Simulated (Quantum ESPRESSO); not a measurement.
# Carriers in Cd2SeS (invented, CuAu-ordered zincblende type), part 2 of 7

How do electrons and holes move in Cd2SeS (invented, CuAu-ordered zincblende type)? Find the band edges, their curvature and the transport coefficients against doping.

Quantum ESPRESSO 7.5; DFT PBE, scalar-relativistic, plane waves, GBRV ultrasoft pseudopotentials.

So far, gap on the ground-state mesh (eV): step 2 (a first look on a coarse mesh) 0.798.

### 3. Relaxing the structure

Band edges move by tens of meV for each per cent of volume, so cell and ions are relaxed before anything is read from the bands.

The input, relax.in:

```
&CONTROL
  calculation   = 'vc-relax'
  prefix        = 'x'
  outdir        = './tmp'
  pseudo_dir    = './pseudo'
  tprnfor       = .true.
  tstress       = .true.
  forc_conv_thr = 2.0d-05
  etot_conv_thr = 1.0d-07
  nstep         = 40
/
&SYSTEM
  ibrav       = 0
  nat         = 4
  ntyp        = 3
  ecutwfc     = 40.0
  ecutrho     = 240.0
  occupations = 'fixed'
  nbnd        = 20
/
&ELECTRONS
  conv_thr         = 1.0d-11
  mixing_beta      = 0.7
  electron_maxstep = 100
/
&IONS
/
&CELL
  press_conv_thr = 0.1
/
ATOMIC_SPECIES
 S      32.0600  S.upf
 Se     78.9710  Se.upf
 Cd    112.4140  Cd.upf
CELL_PARAMETERS angstrom
     4.237620000    0.000000000    0.000000000
     0.000000000    4.237620000    0.000000000
     0.000000000    0.000000000    5.992900000
ATOMIC_POSITIONS crystal
 S      0.000000000   0.000000000   0.000000000
 Se     0.500000000   0.500000000   0.500000000
 Cd     0.000000000   0.500000000   0.250000000
 Cd     0.500000000   0.000000000   0.750000000
K_POINTS automatic
 6 6 4 0 0 0
```

Started as:

```sh
OMP_NUM_THREADS=1 mpirun -n 4 pw.x -nk 4 -in relax.in > relax.out
```

What it wrote:

```text
[banner, memory and clock lines left out]
Program PWSCF v.7.5

     Message from routine setup:
     using ibrav=0 with symmetry is DISCOURAGED, use correct ibrav instead

     G-vector sticks info

     bravais-lattice index     =            0
     lattice parameter (alat)  =       8.0079  a.u.
     unit-cell volume          =     726.2358 (a.u.)^3
     number of atoms/cell      =            4
     number of atomic types    =            3
     number of electrons       =        36.00
     number of Kohn-Sham states=           20
     kinetic-energy cutoff     =      40.0000  Ry
     charge density cutoff     =     240.0000  Ry
     scf convergence threshold =      1.0E-11
     mixing beta               =       0.7000
     number of iterations used =            8  plain     mixing
     energy convergence thresh.=      1.0E-07
     force convergence thresh. =      2.0E-05
     press convergence thresh. =      1.0E-01
     Exchange-correlation= SLA  PW   PBE  PBE
                           (   1   4   3   4   0   0   0)
     nstep                     =           40

     celldm(1)=   8.007941  celldm(2)=   0.000000  celldm(3)=   0.000000
     celldm(4)=   0.000000  celldm(5)=   0.000000  celldm(6)=   0.000000

     crystal axes: (cart. coord. in units of alat)
               a(1) = (   1.000000   0.000000   0.000000 )
               a(2) = (   0.000000   1.000000   0.000000 )
               a(3) = (   0.000000   0.000000   1.414214 )

     reciprocal axes: (cart. coord. in units 2 pi/alat)
               b(1) = (  1.000000  0.000000  0.000000 )
               b(2) = (  0.000000  1.000000  0.000000 )
               b(3) = (  0.000000  0.000000  0.707107 )

     PseudoPot. # 1 for S  read from file:
     ./pseudo/S.upf
     Pseudo is Ultrasoft + core correction, Zval =  6.0
     Using radial grid of  907 points,  6 beta functions with:
                l(1) =   0
                l(2) =   0
                l(3) =   1
                l(4) =   1
                l(5) =   2
                l(6) =   2
     Q(r) pseudized with  8 coefficients,  rinner =    1.300   1.300   1.300
                                                       1.300   1.300

     PseudoPot. # 2 for Se read from file:
     ./pseudo/Se.upf
     Pseudo is Ultrasoft + core correction, Zval =  6.0
     Using radial grid of  877 points,  6 beta functions with:
                l(1) =   0
                l(2) =   0
                l(3) =   1
                l(4) =   1
                l(5) =   2
                l(6) =   2
     Q(r) pseudized with  8 coefficients,  rinner =    1.300   1.300   1.300
                                                       1.300   1.300

     PseudoPot. # 3 for Cd read from file:
     ./pseudo/Cd.upf
     Pseudo is Ultrasoft + core correction, Zval = 12.0
     Using radial grid of  889 points,  6 beta functions with:
                l(1) =   0
                l(2) =   0
                l(3) =   1
                l(4) =   1
[...]
Q(r) pseudized with  6 coefficients,  rinner =    1.000   1.000   1.000
                                                       1.000   1.000

     atomic species   valence    mass     pseudopotential
     S                 6.00    32.06000     S ( 1.00)
     Se                6.00    78.97100     Se( 1.00)
     Cd               12.00   112.41400     Cd( 1.00)

      8 Sym. Ops. (no inversion) found

   Cartesian axes

     site n.     atom                  positions (alat units)
         1        S      tau(   1) = (   0.0000000   0.0000000   0.0000000  )
         2        Se     tau(   2) = (   0.5000000   0.5000000   0.7071068  )
         3        Cd     tau(   3) = (   0.0000000   0.5000000   0.3535534  )
         4        Cd     tau(   4) = (   0.5000000   0.0000000   1.0606602  )

     number of k points=    30
                       cart. coord. in units 2pi/alat
        k(    1) = (   0.0000000   0.0000000   0.0000000), wk =   0.0138889
        k(    2) = (   0.0000000   0.0000000   0.1767767), wk =   0.0277778
        k(    3) = (   0.0000000   0.0000000  -0.3535534), wk =   0.0138889
        k(    4) = (   0.0000000   0.1666667   0.0000000), wk =   0.0555556
        k(    5) = (   0.0000000   0.1666667   0.1767767), wk =   0.1111111
        k(    6) = (   0.0000000   0.1666667  -0.3535534), wk =   0.0555556
        k(    7) = (   0.0000000   0.3333333   0.0000000), wk =   0.0555556
        k(    8) = (   0.0000000   0.3333333   0.1767767), wk =   0.1111111
        k(    9) = (   0.0000000   0.3333333  -0.3535534), wk =   0.0555556
        k(   10) = (   0.0000000  -0.5000000   0.0000000), wk =   0.0277778
        k(   11) = (   0.0000000  -0.5000000   0.1767767), wk =   0.0555556
        k(   12) = (   0.0000000  -0.5000000  -0.3535534), wk =   0.0277778
        k(   13) = (   0.1666667   0.1666667   0.0000000), wk =   0.0555556
        k(   14) = (   0.1666667   0.1666667   0.1767767), wk =   0.1111111
        k(   15) = (   0.1666667   0.1666667  -0.3535534), wk =   0.0555556
        k(   16) = (   0.1666667   0.3333333   0.0000000), wk =   0.1111111
[...]
Dense  grid:    45695 G-vectors     FFT dimensions: (  40,  40,  60)

     Smooth grid:    24729 G-vectors     FFT dimensions: (  36,  36,  45)

     Check: negative core charge=   -0.000001

     Initial potential from superposition of free atoms

     starting charge      34.9998, renormalised to      36.0000

     negative rho (up, down):  3.954E-02 0.000E+00
     Starting wfcs are   26 randomized atomic wfcs

     per-process dynamical memory:    70.8 Mb

     Self-consistent Calculation

     iteration #  1     ecut=    40.00 Ry     beta= 0.70
     Davidson diagonalization with overlap
     ethr =  1.00E-02,  avg # of iterations =  2.0

     Threshold (ethr) on eigenvalues was too large:
     Diagonalizing with lowered threshold

     Davidson diagonalization with overlap
     ethr =  5.56E-04,  avg # of iterations =  2.0

     negative rho (up, down):  3.834E-02 0.000E+00

     total energy              =    -297.23478244 Ry
     estimated scf accuracy    <       0.20593689 Ry

     iteration #  2     ecut=    40.00 Ry     beta= 0.70
     Davidson diagonalization with overlap
     ethr =  5.72E-04,  avg # of iterations =  2.0

     negative rho (up, down):  3.948E-02 0.000E+00

     total energy              =    -297.30478443 Ry
     estimated scf accuracy    <       0.11798139 Ry

     iteration #  3     ecut=    40.00 Ry     beta= 0.70
     Davidson diagonalization with overlap
     ethr =  3.28E-04,  avg # of iterations =  2.0

     negative rho (up, down):  3.977E-02 0.000E+00

[...]
k(   26) = (   0.3296910  -0.4945365   0.1748669), wk =   0.1111111
        k(   27) = (   0.3296910  -0.4945365  -0.3497337), wk =   0.0555556
        k(   28) = (  -0.4945365  -0.4945365   0.0000000), wk =   0.0138889
        k(   29) = (  -0.4945365  -0.4945365   0.1748669), wk =   0.0277778
        k(   30) = (  -0.4945365  -0.4945365  -0.3497337), wk =   0.0138889

     Dense  grid:    47029 G-vectors     FFT dimensions: (  40,  40,  60)

     Smooth grid:    25739 G-vectors     FFT dimensions: (  36,  36,  48)

     Check: negative core charge=   -0.000001

     Initial potential from superposition of free atoms

     starting charge      34.9998, renormalised to      36.0000

[...]
Starting wfcs are   26 randomized atomic wfcs

     per-process dynamical memory:    73.3 Mb

     Self-consistent Calculation

[...]
c_bands:  1 eigenvalues not converged
[...]
total energy              =    -297.33277828 Ry
[...]
iteration #  7     ecut=    40.00 Ry     beta= 0.70
     Davidson diagonalization with overlap
     ethr =  4.34E-08,  avg # of iterations =  2.8

[...]
total energy              =    -297.33278553 Ry
     estimated scf accuracy    <       0.00000150 Ry

     iteration #  8     ecut=    40.00 Ry     beta= 0.70
     Davidson diagonalization with overlap
     ethr =  4.17E-09,  avg # of iterations =  4.7

[...]
total energy              =    -297.33278640 Ry
     estimated scf accuracy    <       0.00000005 Ry

     iteration #  9     ecut=    40.00 Ry     beta= 0.70
     Davidson diagonalization with overlap
     ethr =  1.43E-10,  avg # of iterations =  7.8

     negative rho (up, down):  4.399E-02 0.000E+00

     total energy              =    -297.33278651 Ry
     estimated scf accuracy    <          5.6E-09 Ry

     iteration # 10     ecut=    40.00 Ry     beta= 0.70
     Davidson diagonalization with overlap
     ethr =  1.55E-11,  avg # of iterations =  3.2

     negative rho (up, down):  4.399E-02 0.000E+00

     total energy              =    -297.33278651 Ry
     estimated scf accuracy    <          2.1E-09 Ry

     iteration # 11     ecut=    40.00 Ry     beta= 0.70
     Davidson diagonalization with overlap
     ethr =  5.75E-12,  avg # of iterations =  3.0

     negative rho (up, down):  4.399E-02 0.000E+00

     total energy              =    -297.33278651 Ry
     estimated scf accuracy    <          1.6E-10 Ry

     iteration # 12     ecut=    40.00 Ry     beta= 0.70
     Davidson diagonalization with overlap
     ethr =  4.40E-13,  avg # of iterations =  6.3

     negative rho (up, down):  4.399E-02 0.000E+00

     total energy              =    -297.33278651 Ry
     estimated scf accuracy    <          1.4E-11 Ry

     iteration # 13     ecut=    40.00 Ry     beta= 0.70
     Davidson diagonalization with overlap
     ethr =  1.00E-13,  avg # of iterations =  2.8

     negative rho (up, down):  4.399E-02 0.000E+00

     total energy              =    -297.33278651 Ry
     estimated scf accuracy    <          1.7E-13 Ry

     iteration # 14     ecut=    40.00 Ry     beta= 0.70
     Davidson diagonalization with overlap
     ethr =  1.00E-13,  avg # of iterations =  1.0

     negative rho (up, down):  4.399E-02 0.000E+00

     End of self-consistent calculation

[...]
k = 0.0000 0.0000-0.3497 (  3224 PWs)   bands (ev):

[...]
k = 0.0000 0.1648-0.3497 (  3200 PWs)   bands (ev):

[...]
k = 0.0000 0.3297 0.0000 (  3200 PWs)   bands (ev):

[...]
k = 0.0000 0.3297 0.1749 (  3205 PWs)   bands (ev):

[...]
k = 0.0000 0.3297-0.3497 (  3210 PWs)   bands (ev):

[...]
k =-0.0000-0.4945 0.0000 (  3208 PWs)   bands (ev):

[...]
k =-0.0000-0.4945 0.1749 (  3200 PWs)   bands (ev):

[...]
k =-0.0000-0.4945-0.3497 (  3244 PWs)   bands (ev):

[...]
k = 0.1648 0.1648 0.0000 (  3205 PWs)   bands (ev):

[...]
k = 0.1648 0.1648 0.1749 (  3201 PWs)   bands (ev):

[...]
k = 0.1648 0.1648-0.3497 (  3192 PWs)   bands (ev):

[...]
k = 0.1648 0.3297 0.0000 (  3198 PWs)   bands (ev):

[...]
k = 0.1648 0.3297 0.1749 (  3200 PWs)   bands (ev):

[...]
k = 0.1648 0.3297-0.3497 (  3196 PWs)   bands (ev):

[...]
k = 0.1648-0.4945 0.0000 (  3220 PWs)   bands (ev):

[...]
k = 0.1648-0.4945 0.1749 (  3204 PWs)   bands (ev):

[...]
k = 0.1648-0.4945-0.3497 (  3200 PWs)   bands (ev):

[...]
k = 0.3297 0.3297 0.0000 (  3238 PWs)   bands (ev):

[...]
k = 0.3297 0.3297 0.1749 (  3206 PWs)   bands (ev):

[...]
3.5547   3.6430   8.8189   8.9908

          k = 0.3297 0.3297-0.3497 (  3206 PWs)   bands (ev):

[...]
3.7731   3.7912   9.0360   9.1232

          k = 0.3297-0.4945 0.0000 (  3222 PWs)   bands (ev):

[...]
3.1548   3.3702   8.4619   8.9016

          k = 0.3297-0.4945 0.1749 (  3228 PWs)   bands (ev):

[...]
3.3733   3.4935   8.7386   8.8521

          k = 0.3297-0.4945-0.3497 (  3192 PWs)   bands (ev):

    -6.9397  -6.8786  -2.6606  -2.6478  -2.6276  -2.5941  -2.4607  -2.4587
    -2.4188  -2.4170  -2.0277  -1.9771   1.0256   1.1322   2.6013   2.8477
     3.4124   3.4598   9.2313   9.3967

          k =-0.4945-0.4945 0.0000 (  3176 PWs)   bands (ev):

    -6.9090  -6.8506  -2.6157  -2.6157  -2.5556  -2.5340  -2.5340  -2.5116
    -2.3701  -2.3701  -2.1209  -2.0365   1.0373   1.0373   2.9927   3.1554
     3.1554   3.3010   8.0756   8.4780

          k =-0.4945-0.4945 0.1749 (  3228 PWs)   bands (ev):

    -6.9097  -6.8509  -2.6157  -2.6157  -2.6027  -2.5445  -2.5071  -2.5071
    -2.3880  -2.3880  -2.0412  -1.9804   1.0762   1.0762   2.8574   2.9884
     2.9884   3.0833   8.8451   9.0901

          k =-0.4945-0.4945-0.3497 (  3208 PWs)   bands (ev):

    -6.9103  -6.8512  -2.6394  -2.6157  -2.6157  -2.5721  -2.4621  -2.4621
    -2.4234  -2.4234  -1.9705  -1.9290   1.1205   1.1205   2.7308   2.8252
     2.8252   2.8890   9.8105   9.8105

     highest occupied, lowest unoccupied level (ev):     4.8978    5.5820

!    total energy              =    -297.33278651 Ry
     estimated scf accuracy    <          2.6E-14 Ry

     The total energy is the sum of the following terms:
     one-electron contribution =     -84.46670414 Ry
     hartree contribution      =      68.23697478 Ry
     xc contribution           =    -116.92599539 Ry
     ewald contribution        =    -164.17706176 Ry

     convergence has been achieved in  14 iterations

     negative rho (up, down):  4.399E-02 0.000E+00

     Forces acting on atoms (cartesian axes, Ry/au):

     atom    1 type  1   force =     0.00000000    0.00000000    0.00000000
     atom    2 type  2   force =     0.00000000    0.00000000    0.00000000
     atom    3 type  3   force =     0.00000000    0.00000000    0.00002062
     atom    4 type  3   force =     0.00000000    0.00000000   -0.00002062

     Total force =     0.000029     Total SCF correction =     0.000000

     Computing stress (Cartesian axis) and pressure

     negative rho (up, down):  4.399E-02 0.000E+00
          total   stress  (Ry/bohr**3)                   (kbar)     P=        0.85
   0.00000588   0.00000000   0.00000000            0.87        0.00        0.00
   0.00000000   0.00000588   0.00000000            0.00        0.87        0.00
   0.00000000   0.00000000   0.00000550            0.00        0.00        0.81

     XML data file, charge density, pseudopotentials, collected wavefunctions
```

Elapsed: 3.8 min, on 4 MPI ranks of Arm Neoverse N1, shared host; peak memory 0.13 GiB; 15 min of CPU time.

The steps of the relaxation:

| step | energy less that of the first step (eV) | largest force (eV/Å) | volume (Å³) |
| --- | --- | --- | --- |
| 1 | 0.0000 | 0.6246 | 107.62 |
| 2 | -0.0265 | 0.5000 | 108.75 |
| 3 | -0.0459 | 0.3707 | 109.80 |
| 4 | -0.0613 | 0.1878 | 111.13 |
| 5 | -0.0648 | 0.0606 | 111.81 |
| 6 | -0.0652 | 0.0335 | 111.75 |
| 7 | -0.0658 | 0.0048 | 111.38 |
| 8 | -0.0658 | 0.0035 | 111.24 |
| 9 | -0.0658 | 0.0004 | 111.21 |
| 10 | -0.0658 | 0.0003 | 111.21 |
| 11 | -0.0711 | 0.0005 | 111.21 |

| conventional cell, symmetrised | before | after | change |
| --- | --- | --- | --- |
| a (Å) | 4.238 | 4.284 | +1.1 % |
| b (Å) | 4.238 | 4.284 | +1.1 % |
| c (Å) | 5.993 | 6.058 | +1.1 % |
| volume (Å³/atom) | 26.90 | 27.80 | +3.3 % |

The atoms that moved most (Å, as changes of fractional coordinates times the final cell):

| atom | dx | dy | dz | length |
| --- | --- | --- | --- | --- |
| Cd4 | 0.000 | 0.000 | 0.073 | 0.073 |
| Cd3 | 0.000 | 0.000 | -0.073 | 0.073 |

Final coordinates:

```xyz
4
Lattice="4.2844 0.0000 0.0000 0.0000 4.2844 0.0000 0.0000 0.0000 6.0584" Properties=species:S:1:pos:R:3 pbc="T T T"
S     0.0000    0.0000    0.0000
Se    2.1422    2.1422    3.0292
Cd    0.0000    2.1422    1.4421
Cd    2.1422    0.0000    4.6163
```

Numbers from this step:

| Property | Result |
| --- | --- |
| free energy | -4045.4186 eV |
| energy per atom | -1011.3547 eV |
| volume per atom | 27.80 Å³ |
| pressure | 0.085 GPa |
| gap on the ground-state mesh | 0.6842 eV |

The relaxation ends with a largest force of 5.3e-4 eV/Å.

[end of part 2 of 7]

[Launcher and loader lines and one remark on files are left out of these logs.]

[Logs are printed without paths, hosts, clocks, repeated set-up lines and the standing remarks that a program may print on its own settings, such as how far it seeks lower states.]

[Hosts, paths, dates, database ids (printed as entryN), source tags and the programs' standing remarks are cut or masked in the printed files.]
